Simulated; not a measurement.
# The MXene Zr3N2 with O ends: bands and core levels, part 2 of 3

Aim: core-level components, unfolded bands and work function of the MXene Zr3N2 with O ends.

DFT, PBE, plane-wave PAW, default files, scalar-relativistic.

So far, work function, upper face (eV): step 2 (relaxing the atoms) 4.54.

### 3. Layer-resolved bands, DOS and potential

This is the main run. States are solved along the surface zone's path and weighed by where they lie along the normal, since photoemission sees the top layers.

Input file input.yaml:

```yaml
crystal:
  lattice:
    - [3.2621865911, 0.0, 0.0]
    - [-1.6310932955, 2.8251364598, 0.0]
    - [0.0, 0.0, 21.7]
  atoms:
    - { symbol: O, position: [0.6666666667, 0.3333333333, 0.6672533227] }
    - { symbol: Zr, position: [0.3333333333, 0.6666666667, 0.6228797502] }
    - { symbol: "N", position: [0.0, 0.0, 0.5639348206] }
    - { symbol: Zr, position: [0.6666666667, 0.3333333333, 0.5] }
    - { symbol: "N", position: [0.3333333333, 0.6666666667, 0.4360651794] }
    - { symbol: Zr, position: [0.0, 0.0, 0.3771202498] }
    - { symbol: O, position: [0.6666666667, 0.3333333333, 0.3327466773] }
kpoints:
  mp_grid: { grid: [12, 12, 1] }
scf:
  occupations: { method: fermi_dirac, width: 0.05 }
  n_extra_bands: 8
hamiltonian:
  xc: pbe
  pseudopotentials: { kind: paw }
output:
  forces: true
  write_potential: true
  volumetric_format: []
  efg: { contact_densities: true }
  dos:
    projected: true
    de: 0.05
    e_range: [-30, 12]
    method: { smearing: { sigma: 0.15, scheme: gaussian } }
  eigenstates:
    kpoints:
      - [0.33333333, 0.33333333, 0.0]
      - [0.31666667, 0.31666667, 0.0]
      - [0.3, 0.3, 0.0]
      - [0.28333333, 0.28333333, 0.0]
      - [0.26666667, 0.26666667, 0.0]
      - [0.25, 0.25, 0.0]
      # [... 40 more points ...]
      - [0.36666667, 0.26666667, 0.0]
      - [0.35, 0.3, 0.0]
    e_range: [-8.0, 4.0]
    unfold:
      supercell_matrix: [[1, 0, 0], [0, 1, 0], [0, 0, 1]]
      layers:
        axis: 3
        edges: [0.16129, 0.436636, 0.47235, 0.52765, 0.563364, 0.83871]
```

Run with:

```bash
dft run input.yaml --threads 4 --pin off --max-ram 6144MiB --backend cpu --events-out ev --progress --plain --runs-dir out
```

Numbers of over 12 decimals in the logs are rounded to 6 here.

What it wrote:

```text
[...]
Zr: output.efg is read without spin–orbit coupling, which moves field gradients at and beside such atoms by some per cent and up to a factor of two; PAW files take it under magnetization.noncollinear and magnetization.spin_orbit
[...]
Crystal: 7 atoms, lattice volume = 199.990 Å³
Basis set: ecut = 420 eV, 3973 PW (Γ), exchange–correlation on 48×48×300 points (8 copies of the dense FFT grid, shifted against one another)
Bands: 37, of which v1, the nominal top of the filled ones, is band 29 counted from 1 (28 counted from 0)
Symmetry: 12 space group operations
[...]
k-points: 19 of 144
[...]
SCF iter   1: F=—  HF=-14465.776449 eV  |F-HF|=—  |Δ(HF+E_count)|=         —  Δρ=3.78e-3  dr2=1.55e-1  ethr=1.77e-3  ⟨swp⟩=7.5  Hψ=3287  notcnv=0  defer=1
[...]
SCF iter   7: F=-14465.757965 eV  HF=-14465.757965 eV  |F-HF|=9.38e-8  |Δ(HF+E_count)|=   1.03e-6  Δρ=5.71e-6  dr2=4.43e-8  ethr=1.72e-10  ⟨swp⟩=17.3  Hψ=6624  notcnv=0
SCF 1 converged in 7 iterations: F = -14465.757965 eV  dr2 = 4.43e-8
[...]
NSCF: frozen V_eff on 48 k-points
[...]
SCF converged after 7 iterations
Free energy (F): -14465.757965 eV
[...]
Internal energy: -14465.744009 eV  (E = F + TS)
E sigma→0 (E₀):  -14465.750987 eV
Entropy (-TS):   -0.013957 eV (-1.994 meV/atom)
Fermi energy:    3.997850 eV
[...]
--- Forces (eV/Å), atoms counted from 1 ---
  atom   1  O      0.00000000    -0.00000000    -0.00029883
  atom   2  Zr    -0.00000000    -0.00000000    -0.00039122
  atom   3  N      0.00000000     0.00000000     0.00003818
  atom   4  Zr     0.00000000     0.00000000     0.00000000
  atom   5  N     -0.00000000    -0.00000000    -0.00003818
  atom   6  Zr     0.00000000     0.00000000     0.00039122
  atom   7  O     -0.00000000     0.00000000     0.00029883
  max |Σ_I F_I| component: 1.62e-17 eV/Å
--- PAW observables at the nuclei: V_zz in 10²¹ V/m², potentials from the cell's mean, atoms counted from 1 ---
  atom   1  O  V_zz =    -0.140446   η = 0.0000   by run symmetry: allowed
            electrostatic potential = -617.564942 V   contact ρ = 2157.735220 e/Å³
  atom   2  Zr V_zz =    +7.434970   η = 0.0000   by run symmetry: allowed
            electrostatic potential = -5915.919723 V   contact ρ = 490521.634465 e/Å³
  atom   3  N  V_zz =    -0.269841   η = 0.0000   by run symmetry: allowed
            electrostatic potential = -509.009269 V   contact ρ = 1414.960817 e/Å³
  atom   4  Zr V_zz =    -1.024322   η = 0.0000   by run symmetry: allowed
            electrostatic potential = -5916.482681 V   contact ρ = 490512.010307 e/Å³
  atom   5  N  V_zz =    -0.269841   η = 0.0000   by run symmetry: allowed
            electrostatic potential = -509.009269 V   contact ρ = 1414.960817 e/Å³
  atom   6  Zr V_zz =    +7.434970   η = 0.0000   by run symmetry: allowed
            electrostatic potential = -5915.919723 V   contact ρ = 490521.634465 e/Å³
  atom   7  O  V_zz =    -0.140446   η = 0.0000   by run symmetry: allowed
            electrostatic potential = -617.564942 V   contact ρ = 2157.735220 e/Å³
--- Band table (eV; the first three rows and the last of 19) ---
  k-point 0: bands = [... 25 lower, 0.7348, 1.0370, 1.0370, 3.9895, 4.0664, 4.0664, 5.0925, 5.0925, ... 4 higher]
  k-point 1: bands = [... 25 lower, 0.6083, 0.8479, 0.8658, 3.7691, 4.2369, 4.2782, 5.1428, 5.2014, ... 4 higher]
  k-point 2: bands = [... 25 lower, 0.0633, 0.5434, 0.7335, 3.2829, 4.6421, 4.7239, 4.9079, 5.6185, ... 4 higher]
  k-point 18: bands = [... 25 lower, -0.3745, -0.3744, -0.1990, 4.6439, 4.6439, 5.5750, 5.7036, 5.7036, ... 4 higher]
```

Run time: 8.9 s. Hardware: 4 threads of Arm Neoverse V1, shared host; peak memory 0.69 GiB.

Numbers from this step:

```
zero of energy                                 : Fermi level
share of occupied states in no projected shell : 0.0044 of the occupied states in the window
DOS at the Fermi level                         : 1.525 states/eV/cell
```

A(k,E), total over k along the path and E. Zero: Fermi level.

Ten even steps from '0' (0.0 eV⁻¹) to '9' (8.2 eV⁻¹), each cell a mean:
```
023100243113431124335422244320
641222223321211221131000001246
112222223245454213300000000321
321000001311111353211000011013
123210000023234300001111100011
000234333333432000000000000100
000000011000000110000000001100
000000000000000001100000011000
000000000000000000122111110000
000000000000000000000001000000
000000000000000000000000000000
000000000123442100000000000000
000000122343234343222233210000
001234444211111224432211222210
887653333454445432344433323578
332124434211221232223456687433
456654320000000002245545435754
776555664211111246755555554467
333446557999999975332000001233
122221221111111012232222222121
000000001222222210012210012100
000000000000000000000012100000
```
Columns: k along the path (Å⁻¹) from 0 to 3.04; rows upwards: E (eV) from -7.7 to 2.34.

A(k,E), top over k along the path and E. Zero: Fermi level.

Ten even steps from '0' (0.02 eV⁻¹) to '9' (3.62 eV⁻¹), each cell a mean:
```
012100122112221013323322234310
531222222311111221120000001135
012222222245444201100000000220
210000001210100232211000011002
011100000011112100001111100000
000122211122221000000000000000
000000000000000100000000000000
000000000000000001000000000000
000000000000000000011100100000
000000000000000000000000000000
000000000000000000000000000000
000000000012321000000000000000
000000012232123232111222210000
001223333210000123322111121210
877543222333233322233332223577
221123223111111122223455676322
334443210000000001234433323533
765555664211111246754444444457
223345456899999974321000001222
111111111011111011222222221111
000000000111111110001100011000
000000000000000000000011100000
```
Columns: k along the path (Å⁻¹) from 0 to 3.04; rows upwards: E (eV) from -7.7 to 2.34.

A(k,E), middle over k along the path and E. Zero: Fermi level.

Ten even steps from '0' (0.00 eV⁻¹) to '9' (1.36 eV⁻¹), each cell a mean:
```
012000352128983112246422243210
320000023211111100361000002234
100000002111011116500000000221
531000000320001473000000000015
235420000145457500000000000022
001367666666763100000000000110
000000111100001320000000001100
000000000000000013200000011000
000000000000000000133221210000
000000000000000000000011000000
000000000000000000000000000000
000000000000000000000000000000
000000011111011111111111000000
000112222100100112210000000000
122221111344344321122110000111
321011222111111121001222244223
233321100000000001112233323432
111111100000000001111111111011
100112111111111111110000000001
000000111000000001110000000000
000000001222222210001000000000
000000000000000000000000000000
```
Columns: k along the path (Å⁻¹) from 0 to 3.04; rows upwards: E (eV) from -7.7 to 2.34.

Peaks of A(k,E) at the labelled points: for each region the eleven nearest the zero at most, each over 6 % of that point's highest, less those above the energy where the solved bands run out; weight and spread sum the levels within three half widths or 0.3 eV, so near peaks share levels. Peaks of the spectral function, the first 40 of 75 rows:

```tsv
point	weight on	E (eV)	A (1/eV)	weight near the peak	rms spread of levels (eV)
K	total	-6.36	4.398	1	0
K	total	-5.84	11.62	4	0.052
K	total	-5.78	11.65	4	0.052
K	total	-5.42	4.934	1	0
K	total	-4.94	8.425	2	0
K	total	-4.38	12.71	4	0.076
K	total	0.64	8.013	2	0
K	total	1.7	9.216	3	0.061
K	top	-6.36	1.406	0.314	0
K	top	-5.78	4.907	1.564	0.05
K	top	-5.42	1.887	0.383	0
K	top	-4.94	2.235	0.511	0
K	top	-4.38	5.438	1.725	0.076
K	top	0.64	2.286	0.569	0
K	top	1.7	3.982	1.138	0.049
K	middle	-6.36	0.178	0.039	0
K	middle	-5.86	0.7	0.177	0.024
K	middle	-5.4	0.176	0.026	0
K	middle	-4.94	1.59	0.399	0
K	middle	-4.38	0.443	0.113	0.052
K	middle	0.64	2.113	0.531	0
K	middle	1.58	1.231	0.336	0.044
Γ	total	-6.26	10.36	5	0.087
Γ	total	-6.1	12.27	5	0.087
Γ	total	-4.64	4.273	1	0
Γ	total	-4.14	8.158	2	0
Γ	total	-3.26	4.613	3	0.142
Γ	total	-2.96	8.291	2	0
Γ	total	0.06	10.26	3	0.036
Γ	total	1.1	8.171	2	0
Γ	total	1.56	4.367	1	0
Γ	total	2.24	8.314	2	0
Γ	top	-6.26	4.455	2.219	0.087
Γ	top	-6.1	5.563	2.219	0.087
Γ	top	-4.64	1.702	0.405	0
Γ	top	-4.14	2.288	0.556	0
Γ	top	-3.26	1.534	0.979	0.143
Γ	top	-2.96	2.679	0.645	0
Γ	top	0.06	2.529	0.723	0.035
Γ	top	1.1	3.892	0.963	0
```

The DOS has structure finer than the step of the table below, so its rows give means over 1 eV, whole bins alone (the curve runs from -30.0 to 2.12 eV). Peaks (eV: height): total -28.2: 17.7, -27.5: 13.0, -18.9: 11.2, -4.4: 10.6; O 2p -5.7: 4.92, -4.4: 5.65; Zr 4d -18.9: 1.24, -5.7: 2.91, -0.7: 1.41, 0.9: 2.99; N 2p -6.6: 1.42, -5.0: 3.18, -4.4: 2.79, -3.6: 2.90; Zr 5p* -18.9: 0.598, -14.9: 0.241, -5.0: 0.263, -4.4: 0.258.

* holds the states left over by the projection beside any projected weight of its own. The DOS by E, zero at the Fermi level; means over each step; 7 of 9 lines; values in states/eV/cell:

```tsv
E (eV)	total	O 2p	Zr 4d	N 2p	Zr 5p*	Zr 5s	N 2s
-29	3.00	0.0367	0.0331	0.0316	0	0.0317	0.0303
-28	12.1	0.0985	0.0826	0.123	0	0.0645	0.0503
-27	2.90	0.00140	0.0132	0.0260	0	0.00677	0.00351
-26	0	0	0	0	0	0	0
-25	0	0	0	0	0	0	0
-24	0	0	0	0	0	0	0
-23	0	0	0	0	0	0	0
-22	0	0	0	0	0	0	0
-21	0	0	0	0	0	0	0
-20	0.00136	0	2.8e-5	0	3.8e-5	2.7e-4	6.9e-6
-19	3.99	0.00961	0.397	0.00245	0.206	0.226	0.00903
-18	0.0119	2.1e-5	0.00152	0	7.0e-4	1.5e-4	1.8e-5
-17	0	0	0	0	0	0	0
-16	0.146	1.6e-4	0.00533	1.9e-4	0.00549	0.0417	0.0879
-15	3.79	0.00420	0.589	0.00249	0.160	0.291	2.69
-14	0.0682	4.8e-5	0.00668	2.6e-5	0.00343	0.00198	0.0541
-13	0	0	0	0	0	0	0
-12	0	0	0	0	0	0	0
-11	0	0	0	0	0	0	0
-10	0	0	0	0	0	0	0
-9	0	0	0	0	0	0	0
-8	0.0203	0.00368	0.00685	0.00704	1.2e-4	0.00240	3.1e-5
-7	2.20	0.505	0.669	0.765	0.0259	0.212	0.00897
-6	7.58	3.28	2.06	1.80	0.125	0.238	0.0338
-5	6.78	2.33	1.61	2.48	0.203	0.0937	0.0317
-4	6.39	2.90	0.887	2.33	0.168	0.0412	0.0281
-3	1.03	0.338	0.0750	0.584	0.0292	0.00448	0.00160
-2	0.223	0.0488	0.149	0.0192	0.00406	8.5e-4	0.00102
-1	1.17	0.159	0.846	0.137	0.0237	0.00125	0.00364
0	1.47	0.107	1.15	0.159	0.0324	0.00853	0.00542
1	3.16	0.250	2.45	0.299	0.0831	0.0473	0.0249
```

Sums over each group's atoms; a table of it gives point samples, which can step over narrow peaks. The DOS of the group by E, zero at the Fermi level; 7 of 17 lines; values in states/eV:

```tsv
E (eV)	layer 1: O 2p	other layers: O 2p	layer 3: N 2p	inner group: N 2p	inner group: Zr 4d	layer 2: Zr 4d	other layers: Zr 4d
-28	0.0704	0.0704	0.0637	0.0637	0.0270	0.0228	0.0228
-26	0	0	0	0	0	0	0
-24	0	0	0	0	0	0	0
-22	0	0	0	0	0	0	0
-20	0	0	0	0	0	0	0
-18	0	0	0	0	0	0	0
-16	0	0	0	0	0	9.0e-6	9.0e-6
-14	0	0	0	0	0	4.5e-6	4.5e-6
-12	0	0	0	0	0	0	0
-10	0	0	0	0	0	0	0
-8	0	0	2.6e-6	2.6e-6	1.8e-6	1.7e-6	1.7e-6
-6	1.82	1.82	0.963	0.963	0.358	0.940	0.940
-4	1.05	1.05	0.985	0.985	0.382	0.171	0.171
-2	0.00661	0.00661	0.00193	0.00193	0.0254	0.00506	0.00506
0	0.0488	0.0488	0.0932	0.0932	0.662	0.240	0.240
2	0.118	0.118	0.217	0.217	0.830	1.39	1.39
```

Simulated valence spectra by photon energy, shown to 13 eV, since a deeper line would dwarf them at some energies; the 100 % can be that line's tail at the edge; this run's widths, added to any smearing of the DOS itself: Gaussian 0.2 eV, Lorentzian 0.2 eV plus 0.03 an eV of depth. The intensity by binding energy, zero at the Fermi level; values in % of the maximum within 13 eV:

```tsv
binding energy (eV)	60 eV	1486.7 eV	5950 eV	8047.8 eV
-1	0.615	1.96	3.22	3.24
0	3.40	20.8	17.1	14.3
1	5.78	27.1	21.6	17.9
2	3.42	7.04	7.64	7.12
3	14.4	8.76	9.96	9.73
4	69.6	45.1	42.5	39.7
5	70.7	74.7	71.5	67.3
6	82.9	91.3	99.0	99.6
7	21.4	34.6	51.7	57.3
8	3.36	6.22	10.8	11.6
9	1.49	3.93	8.11	8.59
10	0.969	3.71	8.38	8.88
11	0.779	4.14	9.66	10.3
12	0.781	5.30	12.3	13.0
```

Maxima picked by a test of local sharpness, so broad peaks and shoulders can be missing; peaks within 0.45 eV of a curve's cut are left out. Valence peaks, by row:

```tsv
photon energy (eV)	binding energy (eV)	height (% of the maximum within 13 eV)	main shell	its share (%)
60	28.15	27.19	Zr 4p	88.1
60	18.9	28.28	O 2s	95.63
60	15	16.9	N 2s	89.35
60	5.7	95.11	O 2p	75.38
60	4.4	100	O 2p	76.81
60	1.35	6.924	O 2p	64.27
60	0.7	6.82	O 2p	52.21
1487	28.1	1347	Zr 4p	99.26
1487	18.9	216.6	O 2s	89.33
1487	15	128.7	N 2s	77.35
1487	5.75	100	Zr 4d	77.45
1487	4.5	70.22	Zr 4d	67.56
1487	1.25	27.51	Zr 4d	92.12
1487	0.7	36.58	Zr 4d	94.09
1487	0.25	31.9	Zr 4d	94.04
5950	28.05	4141	Zr 4p	99.53
5950	18.9	439.4	O 2s	87.56
5950	15	244.9	N 2s	75.12
5950	5.9	100	Zr 4d	50.64
5950	4.5	68.67	Zr 4d	47.69
5950	1.25	21.96	Zr 4d	79.85
5950	0.7	28.22	Zr 4d	84.34
5950	0.25	25.13	Zr 4d	82.53
8048	28.05	4397	Zr 4p	99.5
8048	18.9	467.5	O 2s	86.65
8048	15	261.5	N 2s	73.22
8048	6	100	Zr 5s	42.98
8048	4.5	65.54	Zr 4d	38.45
8048	1.25	18.25	Zr 4d	73.96
8048	0.7	23.04	Zr 4d	79.51
8048	0.25	20.75	Zr 4d	76.93
```

From the Fermi level. Planar mean, electrostatic potential against z:

z (Å), planar mean, electrostatic potential (eV) and a bar from the least value:
```
      0.0        4.5 ##############################
      0.5        4.5 ##############################
      1.0        4.5 ##############################
      1.5        4.5 ##############################
      2.0        4.5 ##############################
      2.5        4.5 ##############################
      3.0        4.5 ##############################
      3.5        4.5 ##############################
      4.0        4.5 ##############################
      4.5        4.5 ##############################
      5.0        4.5 ##############################
      5.5        4.5 ##############################
      6.0        4.2 ##############################
      6.5        2.6 ###########################
      7.0       -5.5 #################
      7.5      -12.6 ########
      8.0      -18.0 #
      8.5      -15.9 ####
      9.0       -8.5 #############
      9.5       -8.7 #############
     10.0       -6.8 ###############
     10.5      -14.9 #####
     11.0      -17.8 #
     11.5       -9.0 #############
     12.0       -7.8 ##############
     12.5       -8.6 #############
     13.0      -12.2 ########
     13.5      -18.8 
     14.0      -15.1 #####
     14.5       -8.6 #############
     15.0       -0.2 ########################
     15.5        3.9 #############################
     16.0        4.4 ##############################
     16.5        4.5 ##############################
     17.0        4.5 ##############################
     17.5        4.5 ##############################
     18.0        4.5 ##############################
     18.5        4.5 ##############################
     19.0        4.5 ##############################
     19.5        4.5 ##############################
     20.0        4.5 ##############################
     20.5        4.5 ##############################
     21.0        4.5 ##############################
     21.5        4.5 ##############################
```

The intensity has structure finer than the step of the table below, so its rows give means over 1 eV, whole bins alone (the curve runs from -30.0 to 1.43 eV). Peaks (eV: height): O K -5.8: 92.5, -4.4: 99.2; O K, E along x -5.8: 111, -4.4: 86.4; O K, E along y -5.8: 111, -4.4: 86.4; O K, E along z -4.4: 125; Zr L-beta2 -5.6: 100.0, -0.8: 41.7.

Shapes are the site's partial DOS without matrix elements, which overweights lines from ligand s bands. Table of intensity by emission energy less the core level's binding energy, zero at the Fermi level; means over each step; 7 of 9 lines; values in % of the unpolarised maximum:

```tsv
emission energy less the core level's binding energy (eV)	O K	O K, E along x	O K, E along y	O K, E along z	Zr L-beta2	N K	N K, E along x
-29	0.977	0.958	0.958	1.01	2.29	1.46	1.44
-28	1.50	1.87	1.87	0.747	2.81	2.84	2.88
-27	0.435	0.555	0.555	0.195	2.06	1.30	1.29
-26	0.149	0.178	0.178	0.0903	1.38	0.331	0.332
-25	0.0885	0.101	0.101	0.0639	1.17	0.158	0.158
-24	0.0689	0.0754	0.0754	0.0559	1.21	0.106	0.106
-23	0.0624	0.0660	0.0660	0.0552	1.44	0.0859	0.0859
-22	0.0625	0.0637	0.0637	0.0601	1.94	0.0783	0.0782
-21	0.0686	0.0655	0.0655	0.0748	3.07	0.0781	0.0778
-20	0.0969	0.0720	0.0720	0.147	6.02	0.0899	0.0876
-19	0.219	0.0898	0.0898	0.478	10.4	0.140	0.135
-18	0.124	0.0908	0.0908	0.191	8.40	0.107	0.107
-17	0.106	0.103	0.103	0.113	6.86	0.111	0.111
-16	0.133	0.136	0.136	0.125	10.7	0.142	0.143
-15	0.206	0.220	0.220	0.176	15.7	0.209	0.219
-14	0.184	0.192	0.192	0.168	10.2	0.194	0.196
-13	0.217	0.227	0.227	0.196	5.87	0.233	0.234
-12	0.285	0.300	0.300	0.255	4.92	0.307	0.308
-11	0.397	0.421	0.421	0.350	5.45	0.431	0.432
-10	0.602	0.643	0.643	0.519	7.32	0.661	0.662
-9	1.05	1.13	1.13	0.877	11.8	1.19	1.19
-8	2.72	2.97	2.97	2.20	24.1	3.79	3.90
-7	17.5	19.9	19.9	12.8	54.6	28.9	27.7
-6	72.5	85.9	85.9	45.7	91.7	67.1	71.1
-5	66.8	63.1	63.1	74.0	91.4	91.0	89.8
-4	67.4	58.1	58.1	86.0	61.5	82.6	84.0
-3	13.9	12.4	12.4	17.1	33.5	27.6	22.3
-2	3.25	2.30	2.30	5.14	29.9	3.29	3.14
-1	4.57	2.82	2.82	8.06	40.1	5.77	6.59
0	1.78	1.34	1.34	2.55	30.5	3.41	4.01
```

Recipe: projected DOS times atomic cross section and asymmetry factor (linear light, 0° from the polarisation), occupied states only, Fermi edge at 77 K, a Lorentzian width of 0.2 eV growing by 0.03 eV per eV of binding energy, and a resolution of 0.2 eV. Each atom is damped by exp[−depth/(λ cos θ)], θ = 45° from the normal, λ from the universal curve. Curves are cut 10 eV under the photon energy, above any shell that the free atom's threshold puts out of reach, or at the lower edge of the window: 30 eV at 60 eV, 30 eV at 1486.7 eV, 30 eV at 5950 eV and 30 eV at 8047.8 eV. A star in tables and legends marks shells that hold the states left over by the projection (0.4 % of the filled ones), a stand-in for orbitals that the files don't project on. Matrix elements of the solid and inelastic losses aren't modelled, nor non-dipole terms, which matter above 3 keV.

Share of each shell in the spectrum's area (%), by photon energy:

```tsv
shell	60 eV	1486.7 eV	5950 eV	8047.8 eV
O 2s	9.8	7.8	5.6	5.6
O 2p	50.0	0.7	0.1	0.1
Zr 5s	0.2	0.7	1.6	2.1
Zr 4p	12.4	78.5	87.8	87.9
Zr 4d	3.2	7.7	1.9	1.4
N 2s	5.6	4.1	2.7	2.7
N 2p	18.9	0.3	0.0	0.0
```

Cross sections used, in Mb an electron:

```tsv
shell	60 eV	1486.7 eV	5950 eV	8047.8 eV
O 2s	0.41	9.4e-4	1.8e-5	7.3e-6
O 2p	0.89	6.3e-5	3.1e-7	9.4e-8
Zr 5s	0.028	2.2e-4	1.5e-5	7.7e-6
Zr 4p	0.21	0.0024	8.2e-5	3.5e-5
Zr 4d	0.081	5.6e-4	4.9e-6	1.5e-6
N 2s	0.42	5.8e-4	1.0e-5	4.1e-6
N 2p	0.61	2.8e-5	1.2e-7	3.6e-8
```

Regions along c: top from 12.2 to 18.2 Å, middle from 10.2 to 11.5 Å. The top region's edge passes close to a layer, so the weights are only a guide.

States with weight above 0.08 nearest the zero at K of the zone, within the window kept, -7.4 to 2.4 eV (levels that the program groups as degenerate share a row):

```tsv
E (eV)	weight, total	weight, top	weight, middle
-5.87	2.00	0.59	0.17
-5.76	2.00	0.98	0.01
-5.41	1.00	0.38	0.03
-4.95	2.00	0.51	0.40
-4.37	1.00	0.47	0.01
-4.37	2.00	0.82	0.10
-4.20	1.00	0.43	0.01
0.65	2.00	0.57	0.53
1.58	1.00	0.20	0.29
1.71	2.00	0.94	0.05
```

States with weight above 0.08 nearest the zero at Γ of the zone, within the window kept, -7.4 to 2.4 eV (levels that the program groups as degenerate share a row):

```tsv
E (eV)	weight, total	weight, top	weight, middle
-6.08	2.00	0.94	0.01
-4.64	1.00	0.41	0.13
-4.14	2.00	0.56	0.31
-3.26	1.00	0.33	0.07
-2.96	2.00	0.65	0.04
-0.01	1.00	0.22	0.25
0.07	2.00	0.51	0.60
1.09	2.00	0.96	0.01
1.55	1.00	0.35	0.08
2.24	2.00	0.53	0.81
```

States with weight above 0.08 nearest the zero at M of the zone, within the window kept, -7.4 to 2.4 eV (levels that the program groups as degenerate share a row):

```tsv
E (eV)	weight, total	weight, top	weight, middle
-5.09	1.00	0.29	0.24
-4.96	1.00	0.26	0.14
-4.63	1.00	0.49	0.00
-4.62	1.00	0.48	0.02
-4.33	1.00	0.36	0.06
-3.56	1.00	0.33	0.03
-3.49	1.00	0.32	0.07
-1.74	1.00	0.27	0.24
0.46	1.00	0.43	0.02
2.18	1.00	0.35	0.18
```

The largest force component on a free atom is 0.000 eV/Å, so the atoms are at rest for these settings too. At the Fermi level the DOS is 1.52 states/eV a cell, and on the broadened curves Zr 4d holds 76 % of the total there.

[end of part 2 of 3]

[Logs are printed without paths, hosts, clocks, repeated set-up lines and the standing remarks that a program may print on its own settings, such as how far it seeks lower states.]

[Hosts, paths, dates, database ids (printed as entryN), source tags and the programs' standing remarks are cut or masked in the printed files.]

[Maps of the electrostatic potential energy from the program leave out the sawtooth potential of an applied field or a dipole correction, so their vacuum need not be flat; work functions include it.]
